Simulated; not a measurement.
# Stack of 1T-CrSe2 under Sc2CS2 MXene, unshifted in a perpendicular field

Aim: how the stack of 1T-CrSe2 under Sc2CS2 MXene, unshifted screens a field along its normal, and what the field does to its bands. A positive field points along +c.

Method: plane-wave DFT, PBE-D3(BJ), built-in PAW, in the first sound run; inputs show where later runs differ.

## Step 1: Starting point

The cell holds 8 atoms: 2 Se, 1 Cr, 2 S, 2 Sc and 1 C. Cell: a = 3.218 Å, b = 3.218 Å, c = 55.835 Å, α = 90.0°, β = 90.0°, γ = 120.0°. Regions: layer 1: 1T-CrSe2, 3 atoms (2 Se and 1 Cr); layer 2: Sc2CS2 MXene, 5 atoms (2 S, 2 Sc and 1 C). Vacuum lies along c.

## Step 2: Relaxing the slab

The starting cell is a guess, so the in-plane lattice and the atoms are relaxed first, with the slab cut off from its images along the normal.

input.yaml

```yaml
crystal:
  lattice:
    - [3.21804, 0.0, 0.0]
    - [-1.60902, 2.7869043904, 0.0]
    - [0.0, 0.0, 55.8351232072]
  atoms:
    - { symbol: Se, position: [0.6666666667, 0.3333333333, 0.3886442575] }
    - { symbol: Cr, position: [0.0, 0.0, 0.4179154845], spin: 3.0 }
    - { symbol: Se, position: [0.3333333333, 0.6666666667, 0.4471867115] }
    - { symbol: S, position: [0.3333333333, 0.6666666667, 0.501811826] }
    - { symbol: Sc, position: [0.6666666667, 0.3333333333, 0.5337858545] }
    - { symbol: C, position: [0.0, 0.0, 0.5565837843] }
    - { symbol: Sc, position: [0.3333333333, 0.6666666667, 0.5793817141] }
    - { symbol: S, position: [0.6666666667, 0.3333333333, 0.6113557425] }
  periodic: [true, true, false]
magnetization:
  spin_polarized: true
kpoints:
  mp_grid: { grid: [12, 12, 1] }
hamiltonian:
  xc: pbe
  dispersion: d3bj
scf:
  occupations: { method: fermi_dirac, width: 0.05 }
  convergence: { dr2_threshold: 1.0e-09 }
relax:
  f_tol: 0.004
  max_steps: 90
  cell: {}
output:
  write_potential: true
  write_density: true
  volumetric_format: npy
```

On the command line:

```
$ dft run input.yaml --threads 4 --pin off --max-ram 12288MiB --backend cpu --events-out ev --progress --plain --runs-dir out
```

Numbers of over 12 decimals in the logs are rounded to 6 here.

The program printed:

```text
Warning: relax.cell: scf.convergence.dr2_threshold = 1e-9 eV is looser than the 1.58939948991e-10 eV advised for a relaxation that steers and ends on the stress (1e-10 eV for each atom of the cell: 8, times the square of relax.cell.stress_2d_tol = 0.05 N/m over 22.4 Å (the atoms' height at the walk's start and 5 Å past either face), 2.229e-2 GPa, over a crystal's default 0.05). What an SCF threshold leaves in a stress goes as its square root, and in the free energy as the threshold itself, and one threshold admits the most on a small cell: [figures from the program's tests cut] Set scf.convergence.dr2_threshold to 1.58939948991e-10 eV or tighter. [rest of the remark cut]
Engine: dft, aarch64-unknown-linux-gnu
Pseudopotentials: kind: paw
Pseudopotential: Se, paw, valence charge 16, recommended cutoff 420 eV (normal), Se.paw
Pseudopotential: Cr, paw, valence charge 14, recommended cutoff 420 eV (normal), Cr.paw
Pseudopotential: S, paw, valence charge 6, recommended cutoff 420 eV (normal), S.paw
Pseudopotential: Sc, paw, valence charge 11, recommended cutoff 420 eV (normal), Sc.paw
Pseudopotential: C, paw, valence charge 4, recommended cutoff 420 eV (normal), C.paw
Functional definition: PBE
  parameter kappa = 0.804
  parameter beta = 0.066725
  exchange = pbe_x(kappa = kappa, mu = beta*pi^2/3)
  correlation = pbe_c(beta = beta)
Crystal: 8 atoms, lattice volume = 500.750 Å³
Basis set: ecut = 420 eV, 9955 PW (Γ), exchange–correlation on 48×48×750 points (8 copies of the dense FFT grid, shifted against one another)
Bands: 53, of which v1, the nominal top of the filled ones, is band 42 counted from 1 (41 counted from 0)
Symmetry: 6 space group operations
Space group: P3m1 (ITA 156), of the structure as read, at distance tolerance 7.9e-5 Å
Magnetic group: BNS 156.49 (UNI 1279), of the structure as read, at distance tolerance 7.9e-5 Å
k-points: 19 of 144 (time reversal used)
Non-local potential: Se, projectors of the file, l = 0: 2, l = 1: 2, l = 2: 3, l = 3: 1
Non-local potential: Cr, projectors of the file, l = 0: 3, l = 1: 2, l = 2: 3, l = 3: 1
Non-local potential: S, projectors of the file, l = 0: 2, l = 1: 2, l = 2: 2
Non-local potential: Sc, projectors of the file, l = 0: 3, l = 1: 2, l = 2: 3, l = 3: 1
Non-local potential: C, projectors of the file, l = 0: 2, l = 1: 2, l = 2: 1
PAW form: soft (Blöchl's): semilocal exchange-correlation on the pseudo side does not see the compensation charge
PAW one-centre angular grid: Se, 590 points (default); XC on 64 Gauss nodes
PAW one-centre angular grid: Cr, 590 points (default); XC on 64 Gauss nodes
PAW one-centre angular grid: S, 110 points (default); XC on 64 Gauss nodes
PAW one-centre angular grid: Sc, 590 points (default); XC on 64 Gauss nodes
PAW one-centre angular grid: C, 110 points (default); XC on 64 Gauss nodes
Initial density: superposition of atomic densities (neutral atoms: chi_scale 0, normalization atom)
Starting moments: Σ|m| = 3 μB on 1 of 8 sites
Initial wavefunctions: pseudopotential atomic-orbital guess
Functional: x = pbe(κ = 0.804, μ = 0.219515), c = pbe(β = 0.066725)
SCF iter   1: F=—  HF=-20656.596811 eV  |F-HF|=—  |Δ(HF+E_count)|=         —  Δρ=4.29e-2 (↑4.29e-2 ↓2.59e-2)  dr2=3.94e2  dr2_m=6.42e-1  M=1.586 μB ∫|m|=2.493 μB  β_m=0.30  ethr=3.10e-3  ⟨swp⟩=12.1  Hψ=11308  notcnv=0
Mixer restart at iter 1: flushing history
preconditioner: auto → LDOS  [metal: Δε(μ)=0.043 eV  Ē_g=7.875 eV  σ=0.050 eV  W_gap=0.20  n_scr=36 (ndim 8)  ℏωp=10.5 eV  f_vac=0.709  D(μ)=4.44/eV (n_scr^D=22)]
spin=Collinear: LDOS preconditioning applied to the charge; magnetization (m = ρ↑ − ρ↓) channel mixes plain (no charge-response kernel on spin).
SCF iter   2: F=—  HF=-20651.783414 eV  |F-HF|=—  |Δ(HF+E_count)|=    4.81e0  Δρ=2.02e-2 (↑2.02e-2 ↓1.14e-2)  dr2=1.68e2  dr2_m=1.98e-1  M=1.410 μB ∫|m|=2.659 μB  β_m=0.42  ethr=3.10e-3  ⟨swp⟩=4.2  Hψ=5091  notcnv=0  defer=101
SCF iter   3: F=—  HF=-20649.908493 eV  |F-HF|=—  |Δ(HF+E_count)|=    1.87e0  Δρ=4.62e-3 (↑4.62e-3 ↓4.34e-3)  dr2=1.67e1  dr2_m=1.70e-2  M=1.638 μB ∫|m|=2.583 μB  β_m=0.46  ethr=3.10e-3  ⟨swp⟩=3.9  Hψ=4025  notcnv=0  defer=136
SCF iter   4: F=—  HF=-20649.656983 eV  |F-HF|=—  |Δ(HF+E_count)|=   2.52e-1  Δρ=3.62e-3 (↑3.62e-3 ↓1.97e-3)  dr2=3.15e-1  dr2_m=1.63e-2  M=1.803 μB ∫|m|=2.503 μB  β_m=0.56  ethr=3.10e-3  ⟨swp⟩=3.3  Hψ=3274  notcnv=0  defer=145
SCF iter   5: F=—  HF=-20649.666074 eV  |F-HF|=—  |Δ(HF+E_count)|=   9.09e-3  Δρ=1.76e-3 (↑1.76e-3 ↓9.08e-4)  dr2=3.74e-2  dr2_m=5.13e-3  M=1.836 μB ∫|m|=2.519 μB  β_m=0.62  ethr=3.75e-4  ⟨swp⟩=3.2  Hψ=3295  notcnv=0  defer=142
SCF iter   6: F=—  HF=-20649.681355 eV  |F-HF|=—  |Δ(HF+E_count)|=         —  Δρ=3.32e-3 (↑3.32e-3 ↓2.29e-3)  dr2=1.74e-2  dr2_m=3.55e-2  M=2.047 μB ∫|m|=2.701 μB  β_m=0.62  ethr=4.45e-5  ⟨swp⟩=2.8  Hψ=3723  notcnv=0  defer=142
SCF iter   7: F=—  HF=-20649.677628 eV  |F-HF|=—  |Δ(HF+E_count)|=   3.73e-3  Δρ=9.66e-4 (↑6.90e-4 ↓9.66e-4)  dr2=4.83e-2  dr2_m=2.43e-3  M=2.050 μB ∫|m|=2.704 μB  β_m=0.73  ethr=2.07e-5  ⟨swp⟩=2.2  Hψ=3785  notcnv=0  defer=142
SCF iter   8: F=—  HF=-20649.678206 eV  |F-HF|=—  |Δ(HF+E_count)|=   5.78e-4  Δρ=9.88e-4 (↑9.88e-4 ↓7.86e-4)  dr2=8.66e-3  dr2_m=3.38e-3  M=2.097 μB ∫|m|=2.752 μB  β_m=0.68  ethr=2.07e-5  ⟨swp⟩=2.6  Hψ=2817  notcnv=0  defer=139
SCF iter   9: F=—  HF=-20649.677617 eV  |F-HF|=—  |Δ(HF+E_count)|=   5.89e-4  Δρ=6.34e-4 (↑6.34e-4 ↓4.72e-4)  dr2=5.15e-3  dr2_m=1.33e-3  M=2.103 μB ∫|m|=2.764 μB  β_m=0.65  ethr=1.03e-5  ⟨swp⟩=2.6  Hψ=3058  notcnv=0  defer=136
SCF iter  10: F=—  HF=-20649.677439 eV  |F-HF|=—  |Δ(HF+E_count)|=   1.78e-4  Δρ=2.18e-4 (↑2.18e-4 ↓1.34e-4)  dr2=1.65e-3  dr2_m=1.33e-4  M=2.107 μB ∫|m|=2.773 μB  β_m=0.68  ethr=6.14e-6  ⟨swp⟩=1.9  Hψ=2453  notcnv=0  defer=136
SCF iter  11: F=—  HF=-20649.677414 eV  |F-HF|=—  |Δ(HF+E_count)|=   2.52e-5  Δρ=5.40e-5 (↑5.40e-5 ↓2.04e-5)  dr2=6.09e-5  dr2_m=4.06e-6  M=2.103 μB ∫|m|=2.773 μB  β_m=0.73  ethr=1.96e-6  ⟨swp⟩=1.9  Hψ=2683  notcnv=0  defer=136
SCF iter  12: F=—  HF=-20649.677420 eV  |F-HF|=—  |Δ(HF+E_count)|=   5.93e-6  Δρ=3.32e-5 (↑3.32e-5 ↓1.52e-5)  dr2=2.31e-5  dr2_m=2.63e-6  M=2.104 μB ∫|m|=2.775 μB  β_m=0.67  ethr=7.26e-8  ⟨swp⟩=2.8  Hψ=3282  notcnv=0  defer=136
SCF iter  13: F=—  HF=-20649.677420 eV  |F-HF|=—  |Δ(HF+E_count)|=   3.52e-7  Δρ=2.11e-5 (↑2.11e-5 ↓7.54e-6)  dr2=1.06e-5  dr2_m=9.20e-7  M=2.104 μB ∫|m|=2.775 μB  β_m=0.77  ethr=2.75e-8  ⟨swp⟩=1.3  Hψ=2154  notcnv=0  defer=136
[...]
relax step  21: F+E_penalty+E_count = -20650.48268025 eV  Δ(F+E_penalty+E_count) = -1.627e-5 eV  max|allowed force component| = 5.770e-4 eV/Å  Δτ_max = 0.0006 Å  P = +0.001 N/m  Ω = 620.050 Å³  energy of the carried Pulay correction = -5.683e-4 eV  fix = [c, alpha, beta]  reactions: c +0.000 N/m  (8 SCF iters, accepted)
iter 1 solved again at ethr=5.10e-7 eV; its pass at ethr=3.10e-3 eV (dr2=4.28e-4 eV) is discarded
SCF iter   1: F=—  HF=-20650.477409 eV  |F-HF|=—  |Δ(HF+E_count)|=         —  Δρ=5.66e-5 (↑5.66e-5 ↓5.22e-5)  dr2=1.68e-6  dr2_m=2.23e-7  M=2.777 μB ∫|m|=3.279 μB  β_m=0.65  ethr=5.10e-7  ⟨swp⟩=5.2  Hψ=18650  notcnv=0
preconditioner: auto → LDOS  [metal: Δε(μ)=0.002 eV  Ē_g=7.652 eV  σ=0.050 eV  W_gap=0.01  n_scr=28 (ndim 8)  ℏωp=9.4 eV  f_vac=0.751  D(μ)=4.06/eV (n_scr^D=18)]
spin=Collinear: LDOS preconditioning applied to the charge; magnetization (m = ρ↑ − ρ↓) channel mixes plain (no charge-response kernel on spin).
SCF iter   2: F=—  HF=-20650.481870 eV  |F-HF|=—  |Δ(HF+E_count)|=   4.46e-3  Δρ=1.98e-5 (↑1.98e-5 ↓1.83e-5)  dr2=2.44e-7  dr2_m=2.78e-8  M=2.777 μB ∫|m|=3.279 μB  β_m=0.63  ethr=2.00e-9  ⟨swp⟩=4.1  Hψ=4919  notcnv=0
SCF iter   3: F=—  HF=-20650.483144 eV  |F-HF|=—  |Δ(HF+E_count)|=   1.27e-3  Δρ=1.81e-6 (↑1.81e-6 ↓1.67e-6)  dr2=2.04e-8  dr2_m=2.84e-10  M=2.777 μB ∫|m|=3.279 μB  β_m=0.61  ethr=2.90e-10  ⟨swp⟩=4.0  Hψ=3776  notcnv=0
SCF iter   4: F=—  HF=-20650.483229 eV  |F-HF|=—  |Δ(HF+E_count)|=   8.42e-5  Δρ=2.63e-7 (↑2.63e-7 ↓2.09e-7)  dr2=2.05e-9  dr2_m=5.78e-11  M=2.777 μB ∫|m|=3.279 μB  β_m=0.64  ethr=2.43e-11  ⟨swp⟩=4.2  Hψ=4239  notcnv=0
SCF iter   5: F=—  HF=-20650.483230 eV  |F-HF|=—  |Δ(HF+E_count)|=   1.45e-6  Δρ=9.61e-8 (↑9.61e-8 ↓8.09e-8)  dr2=7.00e-10  dr2_m=7.62e-12  M=2.777 μB ∫|m|=3.279 μB  β_m=0.73  ethr=2.44e-12  ⟨swp⟩=3.1  Hψ=3773  notcnv=0
SCF iter   6: F=-20650.483230 eV  HF=-20650.483230 eV  |F-HF|=4.11e-8  |Δ(HF+E_count)|=   7.33e-9  Δρ=1.22e-7 (↑1.22e-7 ↓5.06e-8)  dr2=2.50e-10  dr2_m=1.14e-11  M=2.777 μB ∫|m|=3.279 μB  ethr=1.00e-12  ⟨swp⟩=12.4  Hψ=14126  notcnv=0
WARN: dispersion: an atom stands within reach of a switch of its C6 between two reference coordination numbers of its element: through that C6 alone, e_disp changes by 0.025 eV or more while the distances to its neighbours run over a stretch of 0.05 Å that contains this geometry (sites counted from 0 in the run's list of atoms or, in a supercell that it derives, in that cell's: here a list of 8) — site 1 (Cr): coordination number 6.093 (about 5.92 to 6.26 with every neighbour 0.05 Å farther or nearer), switch near 6.223 between the references 1.827 (weight 1.00) and 10.619 (weight 0.00), e_disp changing by some 0.19 eV. [rest of the remark cut]
SCF 22 converged in 6 iterations: F = -20650.483230 eV  dr2 = 2.50e-10
relax step  22: F+E_penalty+E_count = -20650.48323014 eV  Δ(F+E_penalty+E_count) = -5.499e-4 eV  max|allowed force component| = 5.294e-4 eV/Å  Δτ_max = 0.0000 Å  P = +0.000 N/m  Ω = 620.050 Å³  fix = [c, alpha, beta]  reactions: c +0.000 N/m  stress off target by 1.71e-4 N/m on what of the cell is left free  SCF on the basis re-selected at this cell (its energy is not comparable with the rows above)  (6 SCF iters)
basis re-selected at this cell: Δ(F+E_penalty+E_count) = -5.499e-4 eV, ΔP = -0.000 N/m vs the last step (what re-selecting the basis moved, of the pressure what is left beyond the Pulay correction that the steps carried, after the strain that the cell walked since its last selection, with what the two solves' SCF thresholds leave and, on support functions, any second-order correction that the steps lacked; it is no m [...]
WARN: The output density's exchange-correlation potential varies sharply where the density is thin. Do not read a vacuum level from v_tot or v_xc, or from such a field of the output density. On a cell that repeats whose density bears no net charge and no dipole along the vacuum's axis use v_es (v_loc + v_h of the components); under efield.dipole_correction with no amplitude use v_es + v_field, which holds any externa [...]
SCF converged after 6 iterations
Magnetization: 2.7771 μB (43.3885 up, 40.6115 down)
Absolute magnetization: 3.2725 μB (∫|ρ↑−ρ↓|, with the PAW one-centre terms)
Spin contamination: 0.2657 ħ² per cell (⟨S²⟩ above its minimum at these occupations)
Per-site moments (μB) at R_I (Å): [(-0.069747, 1.024472), (2.605336, 1.016363), (-0.029405, 0.931148), (0.00775313, 0.931148), (-0.00748967, 0.961233), (-0.013301, 0.961233), (0.001315, 1.021723), (-0.017410, 1.021723)]
Free energy (F): -20650.483230 eV
Harris-Foulkes:  -20650.483230 eV  (|F-HF|=4.11e-8)
Internal energy: -20650.450088 eV  (E = F + TS)
E sigma→0 (E₀):  -20650.466659 eV
Entropy (-TS):   -0.033142 eV (-4.143 meV/atom)
Fermi energy:    -6.087097 eV
--- Per-component energies (eV) ---
  E_band       = -2571.565750
  E_kinetic    = 1405.754436
  E_local      = -581312.549903  (includes V_loc(G=0)·N_el)
  E_nonlocal   = -862.752763
  E_hartree    = 289559.637013
  E_xc         = -800.953622
  E_vxc        = -869.771030  (∫ρ·V_xc dr)
  E_paw        = -8229.562199  (= ΣΔE_a)
  E_vpaw       = -51.518349  (= ΣTr[D̂ρ^β])
  E_aug_tail   = -0.000747  (compensation charges beyond the density's cutoff)
  E_ewald      = 279592.681028
  E_disp       = -2.703331  (pairwise vdW)
  E_smearing   = -0.033142  (= −TS)
  E_closure    = -0.000000  (closes the sum)
  Σ components = -20650.483230   (vs F -20650.483230, Δ=0.00e0)
--- Forces (eV/Å), atoms counted from 1 ---
  atom   1  Se     0.00000000     0.00000000     0.00026066
  atom   2  Cr    -0.00000000    -0.00000000    -0.00014931
  atom   3  Se    -0.00000000    -0.00000000     0.00052898
  atom   4  S      0.00000000     0.00000000    -0.00046701
  atom   5  Sc    -0.00000000    -0.00000000    -0.00048471
  atom   6  C      0.00000000     0.00000000     0.00035828
  atom   7  Sc    -0.00000000    -0.00000000    -0.00011687
  atom   8  S     -0.00000000    -0.00000000     0.00006695
  max |Σ_I F_I| component: 3.02e-6 eV/Å
--- 2D stress c σ (N/m, compression-positive) ---
        0.000171       0.000000       0.000000
        0.000000       0.000171      -0.000000
        0.000000      -0.000000       0.000000
  P = ½ c Tr σ = 0.0002 N/m
--- Band table (eV; the first three rows and the last of 38) ---
  k-point 0 ↑: bands = [... 38 lower, -6.8677, -6.2401, -6.1978, -6.1978, -5.3769, -5.3769, -4.1295, -3.5956, ... 7 higher]
  k-point 1 ↑: bands = [... 38 lower, -6.9483, -6.4274, -6.1819, -5.9898, -5.7736, -5.5146, -4.1437, -3.8800, ... 7 higher]
  k-point 2 ↑: bands = [... 38 lower, -7.0515, -6.6354, -6.3372, -6.2167, -5.8978, -5.7908, -4.5658, -4.2055, ... 7 higher]
  k-point 18 ↓: bands = [... 38 lower, -7.3188, -6.7373, -6.4865, -5.7010, -4.5542, -3.9670, -3.8001, -3.3291, ... 7 higher]
  the weakly bound empty levels are not read free of the cell's end (no_gap_told)
--- Relaxed structure (20 steps of the walk, 18 accepted, 2 SCFs on fresh bases) ---
  F+E_penalty+E_count = -20650.48323014 eV   max|allowed force component| = 5.294e-4 eV/Å   (the final SCF, on the basis selected at the relaxed cell)
  cell:  # Å, volume = 620.0503 Å³
    - [3.580918, 0, 0]
    - [-1.790459, 3.101166, 0]
    - [0, 0, 55.8351232072]
  atoms:
    - { symbol: Se, position: [0.666667, 0.333333, 0.409584] }
    - { symbol: Cr, position: [6.0484213459376704e-18, 1.2096842691875342e-17, 0.434231] }
    - { symbol: Se, position: [0.333333, 0.666667, 0.458236] }
    - { symbol: S, position: [0.333333, 0.666667, 0.498665] }
    - { symbol: Sc, position: [0.666667, 0.333333, 0.526106] }
    - { symbol: C, position: [-4.160492585049691e-18, -8.320985170099384e-18, 0.545361] }
    - { symbol: Sc, position: [0.333333, 0.666667, 0.570025] }
    - { symbol: S, position: [0.666667, 0.333333, 0.594456] }
```

Elapsed: 18 min, on 4 threads of Arm Neoverse V1, shared host; peak memory 1.8 GiB; 68 min of CPU time.

Relaxation path:

```
step  energy less that of the first step (eV)  largest force component (eV/Å)  volume (Å³)
   1                                   0.0000                          0.7293       500.75
   2                                  -0.2650                          0.5501       530.36
   3                                  -0.3164                          0.5001       545.21
   4                                  -0.3969                          0.3274       563.45
   5                                  -0.4296                          0.4035       575.49
   6                                  -0.5790                          0.5950       596.17
   7                                  -0.6164                          0.3445       585.51
   8                                  -0.6267                          0.4170       593.97
   9                                  -0.6714                          0.6765       598.89
  10                                  -0.6874                          1.1847       605.82
  11                                  -0.5488                          1.9545       609.29
  12                                  -0.7276                          0.5500       607.73
  13                                  -0.7568                          0.2046       618.66
  14                                  -0.7637                          0.0567       613.55
  15                                  -0.7641                          0.0150       613.13
  16                                  -0.7641                          0.0024       613.19
 17*                                  -0.8030                          0.0030       613.19
  18                                  -0.8051                          0.0302       619.32
  19                                  -0.8031                          0.1934       620.84
  20                                  -0.8052                          0.0063       620.18
  21                                  -0.8053                          0.0006       620.05
 22*                                  -0.8058                          0.0005       620.05
```

Relaxation steps marked * repeat the geometry before them on a plane-wave basis chosen anew for their cell, so energy and pressure can jump there. Relaxation steps 11, 19 were tried and not accepted.

Forces are held to the 6 operations that the run works with; a distortion that breaks them can't arise in this run.

```
cell as run  before  after   change
      a (Å)   3.218  3.581  +11.3 %
      b (Å)   3.218  3.581  +11.3 %
```

The atoms that moved most (Å, along periodic axes as changes of fractional coordinates times the final cell, across vacuum about the mean position):

```
atom     dx     dy      dz  length
 Se1  0.000  0.000   1.169   1.169
  S8  0.000  0.000  -0.944   0.944
 Cr2  0.000  0.000   0.911   0.911
  C6  0.000  0.000  -0.627   0.627
 Se3  0.000  0.000   0.617   0.617
 Sc7  0.000  0.000  -0.522   0.522
 Sc5  0.000  0.000  -0.429   0.429
  S4  0.000  0.000  -0.176   0.176
```

Numbers from this step:

```
energy at zero smearing : -20650.4667 eV
total moment            : 2.777 μB
site moments            : -0.06975, 2.605, -0.02940, 0.007753, -0.007490, -0.01330, 0.001315, -0.01741 μB
```

Site moment by atom:

```
atom  site moment (μB)
 Se1             -0.07
 Cr2              2.61
 Se3             -0.03
  S4              0.01
 Sc5             -0.01
  C6             -0.01
 Sc7              0.00
  S8             -0.02
```

The lattice constant a goes from 3.218 to 3.581 Å.

(Part 1 of 4 ends here.)

[Logs are printed without paths, hosts, clocks, repeated set-up lines and the standing remarks that a program may print on its own settings, such as how far it seeks lower states.]

[Hosts, paths, dates, database ids (printed as entryN), source tags and the programs' standing remarks are cut or masked in the printed files.]

[Maps of the electrostatic potential energy from the program leave out the sawtooth potential of an applied field or a dipole correction, so their vacuum need not be flat; planar profiles and work functions include it.]
